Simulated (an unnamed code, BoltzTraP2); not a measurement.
# LiBiSe2 (invented, alpha-NaFeO2 type): band edges, effective masses and transport, part 4 of 4

Aim: where do the bands of LiBiSe2 (invented, alpha-NaFeO2 type) have their extrema, how heavy are electrons and holes, and what Seebeck coefficient follows?

unnamed code; DFT LDA, scalar-relativistic, plane waves, PAW.

So far, hole density-of-states mass at 300 K (m_e): step 10 (transport from the interpolated bands) 0.677.

### Step 11. BoltzTraP2

A public code on the same bands checks the own sums.

This step: DFT LDA, scalar-relativistic, plane waves, PAW; rigid bands, constant relaxation time (BoltzTraP2 26.3.1).

Run with:

```bash
> btp2 -vv -n 2 interpolate -m 5 -e -0.1 -E 0.1 boltztrap.boltztrap
> btp2 -vv -n 2 integrate interpolation.bt2 250:800:250
```

Numbers of over 12 decimals in the logs are rounded to 6 here.

Log:

```text
[... loader messages cut ...]
INFO    │ successfully loaded a VASP calculation
INFO    │ Fermi energy: 0.327690
INFO    │ Number of independent second-order linear response tensors: 2
INFO    │ Nvalence (before BANDANA) = 50.0
INFO    │ BANDANA output
INFO    │ 19 0.112072 0.237940 True
INFO    │ 20 0.143842 0.256744 True
INFO    │ 21 0.155414 0.256744 True
INFO    │ 22 0.203766 0.276434 True
INFO    │ 23 0.232245 0.283018 True
INFO    │ 24 0.254196 0.312829 True
INFO    │ 25 0.342550 0.404716 True
INFO    │ 26 0.378873 0.437889 True
INFO    │ 27 0.383209 0.453958 True
INFO    │ Nvalence (after BANDANA chops off low and high lying bands) = 12.0
INFO    │ there are 580 irreducible k points in the input
INFO    │ 2900 irreducible k points have been requested
INFO    │ 12 unique rotations
INFO    │ 34800 total k points in the sphere
INFO    │ 3055 irreducible k points have been generated
INFO    │ the interpolation took 0.733 s
INFO    │ about to save the results to <dir>
INFO    │ saving the results took 0.125 s
INFO    │ successfully loaded a BT2 calculation
INFO    │ Fermi energy: 0.327690
INFO    │ sucessfully loaded interpolation.bt2
INFO    │ rebuilding the bands took 0.933 s
INFO    │ computing the DOS took 0.375 s
INFO    │ smoothing the DOS took 0.00043 s
INFO    │ Temperatures: [250. 500. 750.]
INFO    │ Fermi level from DFT: 0.327690
INFO    │ Refined Fermi level: 0.327636
INFO    │ Intrinsic chemical potential for each T: [0.32763645 0.32763645 0.32763645]
INFO    │ Chemical potentials: [0.13409784 0.13449362 0.13488941 0.13528519 0.13568098 0.13607676
INFO    │  ...
INFO    │ computing the FD moments took 0.138 s
INFO    │ trace output file: interpolation.trace
INFO    │ conductivity/seebeck output file: interpolation.condtens
INFO    │ Hall coefficient output file: interpolation.halltens
INFO    │ JSON output file: interpolation.btj
```

It took 5.1 s on 2 threads of AMD EPYC 9R45, shared host; peak memory 1 GiB; 6.2 s of CPU time.

Resolved: 1.6 or more steps of the interpolation mesh to the thermal or Fermi wavevector, and some 400 points in the thermal shell; interpolated between the rows of .condtens and .halltens to the stated doping; y agrees with x. Transport, by row:

```
T (K)  doping (cm^-3, + holes)  mu - E_VBM (eV)  S x (uV/K)  S z (uV/K)  sigma/tau x (1/(Ω m s))  sigma/tau z (1/(Ω m s))  kappa_e/tau x (W/(m K s))  kappa_e/tau z (W/(m K s))  R_H xyz, B along z (cm³/C)  resolved by the mesh
  250                 -1.00e21            1.331       -30.5       -61.4                  8.08e19                  5.62e19                    5.04e14                    2.98e14                    -0.00343                   yes
  250                 -3.00e20            1.215       -42.2        -155                  3.00e19                  6.84e18                    2.39e14                    5.58e13                     -0.0203                   yes
  250                 -1.00e20            1.078       -24.6       -22.3                  1.30e19                  1.81e18                    9.19e13                    1.15e13                     -0.0671                    no
  250                 -3.00e19           0.9495         -48       -46.5                  4.88e18                  9.36e17                    3.18e13                    4.97e12                      -0.219                    no
  250                 -1.00e19           0.8797      -127.7       -96.9                  1.85e18                  4.14e17                    9.70e12                    2.06e12                      -0.629                    no
  250                 -1.00e18           0.8003        -277      -264.2                  2.00e17                  4.80e16                    9.11e11                    2.18e11                       -6.23                    no
  250                  1.00e18           0.0508       433.7       391.9                  3.35e16                  8.60e16                    1.75e11                    3.35e11                        6.57                   yes
  250                  1.00e19          -0.0053       241.3       201.2                  3.44e17                  8.12e17                    1.86e12                    3.34e12                       0.665                   yes
  250                  3.00e19          -0.0435       159.4       118.6                  1.10e18                  2.24e18                    6.13e12                    1.00e13                       0.222                    no
  250                  1.00e20          -0.1147          86        54.4                  4.35e18                  5.73e18                    2.51e13                    3.22e13                      0.0629                   yes
  250                  3.00e20          -0.2242          71          48                  1.41e19                  1.20e19                    1.05e14                    9.05e13                      0.0187                   yes
  250                  1.00e21          -0.3319        78.3        87.4                  5.34e19                  4.05e19                    3.21e14                    2.63e14                     0.00349                   yes
  500                 -1.00e21            1.324       -67.5      -104.2                  8.02e19                  5.44e19                    8.69e14                    5.03e14                    -0.00335                   yes
  500                 -3.00e20            1.189       -88.7      -212.1                  3.12e19                  9.34e18                    4.46e14                    1.36e14                     -0.0185                   yes
  500                 -1.00e20             1.06       -85.8      -139.4                  1.33e19                  2.05e18                    1.86e14                    5.75e13                      -0.063                   yes
  500                 -3.00e19           0.9334      -125.3      -111.3                  4.80e18                  8.41e17                    5.67e13                    1.26e13                      -0.211                    no
  500                 -1.00e19           0.8528      -194.3      -172.8                  1.74e18                  3.44e17                    1.83e13                    3.80e12                      -0.629                    no
  500                 -1.00e18           0.7351      -377.8      -355.2                  1.81e17                  3.85e16                    1.80e12                    3.65e11                       -6.31                    no
  500                  1.00e18           0.1471         545       483.3                  3.94e16                  6.75e16                    5.49e11                    6.67e11                        6.32                   yes
  500                  1.00e19           0.0435       349.8       288.7                  4.00e17                  6.56e17                    5.66e12                    6.80e12                       0.628                   yes
  500                  3.00e19          -0.0135         262       202.6                  1.24e18                  1.86e18                    1.80e13                    2.11e13                       0.206                   yes
  500                  1.00e20          -0.0952       182.8       132.2                  4.46e18                  5.25e18                    7.03e13                    7.72e13                      0.0582                   yes
  500                  3.00e20          -0.1963       152.2       129.7                  1.45e19                  1.27e19                    2.35e14                    2.36e14                      0.0161                   yes
  500                  1.00e21          -0.3121       123.8       133.7                  5.15e19                  4.17e19                    5.83e14                    5.12e14                      0.0032                   yes
  750                 -1.00e21             1.31         -90      -132.7                  7.66e19                  5.26e19                    1.16e15                    6.79e14                    -0.00339                   yes
  750                 -3.00e20            1.155        -126      -239.5                  2.96e19                  1.12e19                    5.95e14                    2.08e14                      -0.018                   yes
  750                 -1.00e20            1.025      -143.2      -258.3                  1.23e19                  2.76e18                    2.70e14                    1.07e14                     -0.0625                   yes
  750                 -3.00e19           0.8985      -192.6      -246.6                  4.35e18                  8.53e17                    8.76e13                    3.57e13                      -0.214                   yes
  750                 -1.00e19           0.8059      -266.4      -295.6                  1.55e18                  3.09e17                    2.92e13                    1.15e13                      -0.643                   yes
  750                 -1.00e18           0.6457      -452.7      -464.3                  1.61e17                  3.30e16                    3.16e12                    1.41e12                        -6.4                   yes
  750                  1.00e18           0.2693       630.7       582.8                  4.45e16                  5.57e16                    2.02e12                    1.49e12                        4.86                   yes
  750                  1.00e19            0.118       452.5       391.5                  4.42e17                  5.46e17                    1.10e13                    1.32e13                        0.52                   yes
  750                  3.00e19           0.0414       363.2       305.9                  1.34e18                  1.59e18                    3.29e13                    3.95e13                        0.17                   yes
  750                  1.00e20          -0.0536       276.1         232                  4.64e18                  4.87e18                    1.10e14                    1.29e14                      0.0478                   yes
  750                  3.00e20          -0.1572       215.9         199                  1.46e19                  1.31e19                    3.02e14                    3.28e14                      0.0135                   yes
  750                  1.00e21          -0.2863       154.7         163                  4.98e19                  4.22e19                    7.43e14                    7.00e14                     0.00285                   yes
```

### Step 12. What came out

| Quantity | Value |
| --- | --- |
| gap | 0.809 eV, direct |
| valence-band maximum | T |
| conduction-band minimum | T |
| electron masses (mₑ) | 0.13, 0.13, 0.467 |
| hole masses (mₑ) | 0.243, 1.35, 1.35 |
| Seebeck coefficient at 300 K, n-type 1e19 cm⁻³ (x, y, z) | -130, -130, -113 µV/K |
| Seebeck coefficient at 300 K, p-type 1e19 cm⁻³ (x, y, z) | 266, 266, 222 µV/K |

LiBiSe2 (invented, alpha-NaFeO2 type) has a direct gap of 0.81 eV at this level, from T to T, with conductivity masses of 0.17 mₑ (from the curvature) for electrons and 0.54 mₑ for holes. The conduction valley is strongly anisotropic: its heaviest mass is 3.6 times its lightest. At 1e20 cm⁻³ and 300 K the power factor over τ is larger for holes, by a factor of 1.9; equal relaxation times are assumed, which favours heavy bands. At low doping and high temperature, carriers excited across this gap cut the Seebeck coefficient and raise the Lorenz number. Between 1e17 and 1e18 cm⁻³ the Seebeck coefficient of holes falls by 198 µV/K, the (k/e) ln 10 = 198 µV/K a decade of a non-degenerate gas. The Lorenz number goes from 1.79 there (1.86 for one parabolic band at constant τ) to 2.48 at 1e21 cm⁻³, near the degenerate limit of 2.44, in 1e-8 V²/K². Semilocal functionals usually give gaps that are too small, and light masses that are too light along with them. Spin–orbit coupling is left out, which can shift and split bands of the heavier elements. The structure was built on a prototype and is not known to exist; its stability against other structures was not tested.

[Launcher and loader lines and one remark on files are left out of these logs.]

[Logs are printed without paths, hosts, clocks, repeated set-up lines and the standing remarks that a program may print on its own settings, such as how far it seeks lower states.]

[Hosts, paths, dates, database ids (printed as entryN), source tags and the programs' standing remarks are cut or masked in the printed files.]
